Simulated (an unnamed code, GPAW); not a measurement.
# CN/Mo(110) in an electric field, part 2 of 4

Aim: the dipole that a field along the normal induces in CN/Mo(110).

GPAW 26.7.0 and the unnamed code; unnamed-code plane waves; slab in vacuum with a dipole correction, relaxation; PAW set soft_1 (the session's first sound run).

So far, upper work function (eV): step 2 (relaxing the atoms) 7.12.

## Step 3: Plane waves, PBE

The work function is the vacuum plateau of the electrostatic potential less the Fermi level; a dipole layer lets the two faces have plateaus of their own.

This step: GPAW, PAW setups; slab in vacuum (GPAW 26.7.0).

File run.py:

```python
import json
import numpy as np
from ase import Atoms
from gpaw import GPAW, PW

slab = Atoms(
    ['Mo', 'Mo', 'Mo', 'Mo', 'Mo', 'Mo', 'Mo', 'Mo', 'Mo', 'Mo', 'Mo', 'Mo', 'Mo', 'Mo', 'Mo', 'Mo', 'C', 'C', 'N', 'N'],
    positions=[
        [0.00000, 0.00000, 8.00000],
        [2.22739, 0.00000, 10.22739],
        [-0.00000, -0.00000, 12.42608],
        [2.22739, 0.00000, 14.72172],
        [2.22739, 1.57500, 8.00000],
        [4.45477, 1.57500, 10.22739],
        [2.22739, 1.57500, 12.52235],
        [4.45477, 1.57500, 14.61052],
        [2.22739, -1.57500, 8.00000],
        [4.45477, -1.57500, 10.22739],
        [2.22739, -1.57500, 12.52235],
        [4.45477, -1.57500, 14.61052],
        [4.45477, 0.00000, 8.00000],
        [6.68216, 0.00000, 10.22739],
        [4.45477, 0.00000, 12.42608],
        [6.68216, 0.00000, 14.72172],
        [-0.00000, -0.00000, 16.18684],
        [4.45477, 0.00000, 16.18684],
        [0.00000, -0.00000, 17.38189],
        [4.45477, 0.00000, 17.38189]],
    cell=[[4.45477, -3.15, 0.0], [4.45477, 3.15, 0.0], [0.0, 0.0, 25.53828]],
    pbc=[True, True, False])

slab.calc = GPAW(mode=PW(500), xc='PBE', kpts={'size': (6, 6, 1), 'gamma': True},
                 occupations={'name': 'fermi-dirac', 'width': 0.1}, nbands='160%',
                 convergence={'density': 1e-05}, maxiter=200,
                 poissonsolver={'dipolelayer': 'xy'},
                 symmetry={'tolerance': 1e-3}, txt='slab.txt')
result = {}
energy = slab.get_potential_energy()
fermi = slab.calc.get_fermi_level()
v = slab.calc.get_electrostatic_potential().mean((0, 1)) - fermi
n = slab.calc.get_pseudo_density().mean((0, 1))
L = slab.cell[2, 2]
z = np.arange(len(v)) * L / len(v)
low, high = slab.positions[:, 2].min(), slab.positions[:, 2].max()
below, above = np.interp([low - 5.8, high + 5.8], z, v)
slopes = [np.interp(x, z, np.gradient(v, z)) for x in (low - 5.8, high + 5.8)]
eps = np.array([[slab.calc.get_eigenvalues(k, s) for k in range(len(slab.calc.get_ibz_k_points()))]
                for s in range(slab.calc.get_number_of_spins())]) - fermi
top, bottom = eps[eps < 0].max(), eps[eps > 0].min()
dipole = slab.get_dipole_moment()[2]
print(f'energy {energy:.4f} eV, Fermi level {fermi:.4f} eV, dipole {dipole:.5f} e A')
print(f'potential 5.8 A off the faces, from the Fermi level: lower {below:.4f} eV, upper {above:.4f} eV')
print(f'slope of the potential there: lower {slopes[0]:.5f}, upper {slopes[1]:.5f} eV/A')
print(f'nearest levels on the mesh: {top:.4f} and {bottom:.4f} eV')
print('magnetic moment', round(slab.get_magnetic_moment(), 3))
result.update(energy=energy, fermi=fermi, dipole=dipole, below=below, above=above, slopes=slopes, edges=[top, bottom],
              z=z.tolist(), v=v.tolist(), n=n.tolist(), positions=slab.positions.tolist(),
              forces=slab.get_forces(apply_constraint=False).tolist(), moments=slab.get_magnetic_moments().tolist())
json.dump(result, open('result.json', 'w'))
```

The run is started by

```sh
$ OMP_NUM_THREADS=1 OPENBLAS_NUM_THREADS=1 python run.py
```

What it wrote:

```text
energy -203.3394 eV, Fermi level 1.5293 eV, dipole -0.37887 e A
potential 5.8 A off the faces, from the Fermi level: lower 4.6233 eV, upper 7.0724 eV
slope of the potential there: lower 0.00028, upper 0.00034 eV/A
nearest levels on the mesh: -0.0009 and 0.0078 eV
magnetic moment 0.0
```

This step gave:

```
dipole along the normal                    : -0.3789 e·Å
levels nearest the Fermi level on the mesh : -8.93e-4, 0.007754 eV from the Fermi level
upper work function                        : 7.072 eV
lower work function                        : 4.623 eV
```

The electrostatic potential energy of an electron (without an applied field's), less the Fermi level, planar mean oscillates, so the rows of the table below give means over windows of 2.27 Å about each position, cut where the curve ends. Its maxima inside the range that stand out by 2 % of the span (Å: eV): 9.1: -2.11, 11.4: -2.12, 13.5: -2.64, 15.8: -3.22, 16.8: 2.05, 25.1: 7.07. Its minima: 8.0: -28.0, 10.2: -28.6, 12.5: -28.4, 14.7: -28.2, 16.2: -4.90, 17.4: -2.72.

Electrostatic potential energy of an electron (without an applied field's), less the Fermi level, planar mean against z; means over each step:

```
z (Å)  electrostatic potential energy of an electron (without an applied field's), less the Fermi level, planar mean (eV)
 1.14                                                                                                                4.73
 3.41                                                                                                                4.62
 5.68                                                                                                                3.92
 7.95                                                                                                               -12.8
10.22                                                                                                               -13.4
12.49                                                                                                               -13.4
14.76                                                                                                               -13.6
17.03                                                                                                             -0.0337
19.30                                                                                                                6.95
21.57                                                                                                                7.07
23.84                                                                                                                7.07
```

The pseudo valence density, planar mean oscillates, so the rows of the table below give means over windows of 2.27 Å about each position, cut where the curve ends. Its maxima inside the range that stand out by 2 % of the span (Å: e/Å³): 7.9: 1.98, 10.2: 1.99, 12.5: 1.97, 14.8: 1.90, 17.2: 0.314. Its minima: 9.1: 0.322, 11.4: 0.312, 13.6: 0.340, 16.3: 0.255.

Pseudo valence density, planar mean against z; means over each step:

```
z (Å)  pseudo valence density, planar mean (e/Å³)
 3.41                                      1.0e-4
 5.68                                      0.0211
 7.95                                       0.853
10.22                                       0.883
12.49                                       0.886
14.76                                       0.887
17.03                                       0.258
19.30                                     0.00912
21.57                                      2.8e-6
```

Force by atom:

```
atom  x (eV/Å)  y (eV/Å)  z (eV/Å)   size
 Mo1     0.000     0.000     0.467  0.467
 Mo2     0.000     0.000    -0.642  0.642
 Mo3     0.000     0.000     0.011  0.011
 Mo4     0.000     0.000     0.012  0.012
 Mo5     0.000     0.000     0.568  0.568
 Mo6     0.000     0.000    -0.366  0.366
 Mo7     0.000     0.000    -0.006  0.006
 Mo8     0.000     0.000    -0.040  0.040
 Mo9     0.000     0.000     0.568  0.568
Mo10     0.000     0.000    -0.366  0.366
Mo11     0.000     0.000    -0.006  0.006
Mo12     0.000     0.000    -0.040  0.040
Mo13     0.000     0.000     0.467  0.467
Mo14     0.000     0.000    -0.642  0.642
Mo15     0.000     0.000     0.011  0.011
Mo16     0.000     0.000     0.012  0.012
 C17     0.000     0.000    -0.269  0.269
 C18     0.000     0.000    -0.269  0.269
 N19     0.000     0.000     0.323  0.323
 N20     0.000     0.000     0.323  0.323
```

The potential is flat to 3.4e-4 eV/Å where it is read, so the vacuum is wide enough. The geometry is the other program's minimum; here the largest force on a free atom is 0.32 eV/Å.

## Step 4: Field on

A uniform field along the normal polarises the slab; the atoms stay fixed, so this is the electronic response alone.

Changes to run.py since step 3:

```diff
@@ -4,2 +4,3 @@
 from gpaw import GPAW, PW
+from gpaw.external import ConstantElectricField
 
@@ -35,2 +36,3 @@
                  poissonsolver={'dipolelayer': 'xy'},
+                 external=ConstantElectricField(-0.2, [0, 0, 1]),
                  symmetry={'tolerance': 1e-3}, txt='slab.txt')
```

What it wrote:

```text
energy -203.4513 eV, Fermi level 1.6405 eV, dipole -0.73917 e A
potential 5.8 A off the faces, from the Fermi level: lower 3.2669 eV, upper 8.0309 eV
slope of the potential there: lower 0.00033, upper 0.00030 eV/A
nearest levels on the mesh: -0.0435 and 0.0053 eV
magnetic moment 0.0
```

Numbers from this step:

```yaml
dipole_along_the_normal: -0.7392 e·Å
levels_nearest_the_fermi_level_on_the_mesh: -0.04348, 0.005286 eV from the Fermi level
potential_below_the_slab_the_applied_field_s_own_ramp_left_out: 3.267 eV from the Fermi level
potential_above_the_slab_the_applied_field_s_own_ramp_left_out: 8.031 eV from the Fermi level
```

The electrostatic potential energy of an electron (without an applied field's), less the Fermi level, planar mean oscillates, so the rows of the table below give means over windows of 1 Å about each position, cut where the curve ends. Its maxima inside the range that stand out by 2 % of the span (Å: eV): 9.1: -2.85, 11.4: -2.41, 13.6: -2.48, 15.8: -2.61, 16.8: 2.83, 25.0: 8.03. Its minima: 8.0: -28.9, 10.2: -29.1, 12.5: -28.5, 14.7: -27.8, 16.2: -4.23, 17.4: -1.85.

Electrostatic potential energy of an electron (without an applied field's), less the Fermi level, planar mean against z; means over each step:

```
z (Å)  electrostatic potential energy of an electron (without an applied field's), less the Fermi level, planar mean (eV)
    0                                                                                                                4.17
    1                                                                                                                3.27
    2                                                                                                                3.27
    3                                                                                                                3.27
    4                                                                                                                3.26
    5                                                                                                                3.21
    6                                                                                                                2.61
    7                                                                                                               -3.76
    8                                                                                                               -23.3
    9                                                                                                               -5.83
   10                                                                                                               -21.5
   11                                                                                                               -8.65
   12                                                                                                               -15.7
   13                                                                                                               -14.2
   14                                                                                                               -10.5
   15                                                                                                               -18.5
   16                                                                                                               -3.05
   17                                                                                                               0.823
   18                                                                                                                5.25
   19                                                                                                                7.95
   20                                                                                                                8.03
   21                                                                                                                8.03
   22                                                                                                                8.03
   23                                                                                                                8.03
   24                                                                                                                8.03
   25                                                                                                                7.76
```

Force by atom:

```
atom  x (eV/Å)  y (eV/Å)  z (eV/Å)   size
 Mo1     0.000     0.000     0.475  0.475
 Mo2     0.000     0.000    -0.652  0.652
 Mo3     0.000     0.000     0.017  0.017
 Mo4     0.000     0.000     0.002  0.002
 Mo5     0.000     0.000     0.576  0.576
 Mo6     0.000     0.000    -0.377  0.377
 Mo7     0.000     0.000    -0.009  0.009
 Mo8     0.000     0.000    -0.049  0.049
 Mo9     0.000     0.000     0.576  0.576
Mo10     0.000     0.000    -0.377  0.377
Mo11     0.000     0.000    -0.009  0.009
Mo12     0.000     0.000    -0.049  0.049
Mo13     0.000     0.000     0.475  0.475
Mo14     0.000     0.000    -0.652  0.652
Mo15     0.000     0.000     0.017  0.017
Mo16     0.000     0.000     0.002  0.002
 C17     0.000     0.000    -0.252  0.252
 C18     0.000     0.000    -0.252  0.252
 N19     0.000     0.000     0.330  0.330
 N20     0.000     0.000     0.330  0.330
```

The dipole is now -0.739 e Å, against -0.38 in the run without a field.

## Step 5: Field on

Changes to run.py since step 4:

```diff
@@ -36,3 +36,3 @@
                  poissonsolver={'dipolelayer': 'xy'},
-                 external=ConstantElectricField(-0.2, [0, 0, 1]),
+                 external=ConstantElectricField(-0.1, [0, 0, 1]),
                  symmetry={'tolerance': 1e-3}, txt='slab.txt')
```

What it wrote:

```text
energy -203.3864 eV, Fermi level 1.5852 eV, dipole -0.55977 e A
potential 5.8 A off the faces, from the Fermi level: lower 3.9441 eV, upper 7.5515 eV
slope of the potential there: lower 0.00030, upper 0.00034 eV/A
nearest levels on the mesh: -0.0423 and 0.0064 eV
magnetic moment 0.0
```

Numbers from this step:

```
dipole along the normal                                         : -0.5598 e·Å
levels nearest the Fermi level on the mesh                      : -0.04228, 0.006434 eV from the Fermi level
potential below the slab, the applied field's own ramp left out : 3.944 eV from the Fermi level
potential above the slab, the applied field's own ramp left out : 7.551 eV from the Fermi level
```

The electrostatic potential energy of an electron (without an applied field's), less the Fermi level, planar mean oscillates, so the rows of the table below give means over windows of 1 Å about each position, cut where the curve ends. Its maxima inside the range that stand out by 2 % of the span (Å: eV): 9.1: -2.48, 11.4: -2.26, 13.5: -2.56, 15.8: -2.92, 16.8: 2.44, 25.0: 7.55. Its minima: 8.0: -28.5, 10.2: -28.9, 12.5: -28.5, 14.7: -28.0, 16.2: -4.56, 17.4: -2.28.

Table of electrostatic potential energy of an electron (without an applied field's), less the Fermi level, planar mean by z; means over each step:

```
z (Å)  electrostatic potential energy of an electron (without an applied field's), less the Fermi level, planar mean (eV)
    0                                                                                                                4.63
    1                                                                                                                3.94
    2                                                                                                                3.94
    3                                                                                                                3.94
    4                                                                                                                3.94
    5                                                                                                                3.88
    6                                                                                                                3.26
    7                                                                                                               -3.18
    8                                                                                                               -22.8
    9                                                                                                               -5.45
   10                                                                                                               -21.2
   11                                                                                                               -8.47
   12                                                                                                               -15.6
   13                                                                                                               -14.2
   14                                                                                                               -10.6
   15                                                                                                               -18.7
   16                                                                                                               -3.37
   17                                                                                                               0.420
   18                                                                                                                4.79
   19                                                                                                                7.47
   20                                                                                                                7.55
   21                                                                                                                7.55
   22                                                                                                                7.55
   23                                                                                                                7.55
   24                                                                                                                7.55
   25                                                                                                                7.35
```

Force by atom:

```
atom  x (eV/Å)  y (eV/Å)  z (eV/Å)   size
 Mo1     0.000     0.000     0.471  0.471
 Mo2     0.000     0.000    -0.648  0.648
 Mo3     0.000     0.000     0.013  0.013
 Mo4     0.000     0.000     0.007  0.007
 Mo5     0.000     0.000     0.572  0.572
 Mo6     0.000     0.000    -0.372  0.372
 Mo7     0.000     0.000    -0.008  0.008
 Mo8     0.000     0.000    -0.046  0.046
 Mo9     0.000     0.000     0.572  0.572
Mo10     0.000     0.000    -0.372  0.372
Mo11     0.000     0.000    -0.008  0.008
Mo12     0.000     0.000    -0.046  0.046
Mo13     0.000     0.000     0.471  0.471
Mo14     0.000     0.000    -0.648  0.648
Mo15     0.000     0.000     0.013  0.013
Mo16     0.000     0.000     0.007  0.007
 C17     0.000     0.000    -0.259  0.259
 C18     0.000     0.000    -0.259  0.259
 N19     0.000     0.000     0.324  0.324
 N20     0.000     0.000     0.324  0.324
```

The dipole is now -0.560 e Å, against -0.38 in the run without a field.

[end of part 2 of 4]

[Logs are printed without paths, hosts, clocks, repeated set-up lines and the standing remarks that a program may print on its own settings, such as how far it seeks lower states.]

[Hosts, paths, dates, database ids (printed as entryN), source tags and the programs' standing remarks are cut or masked in the printed files.]
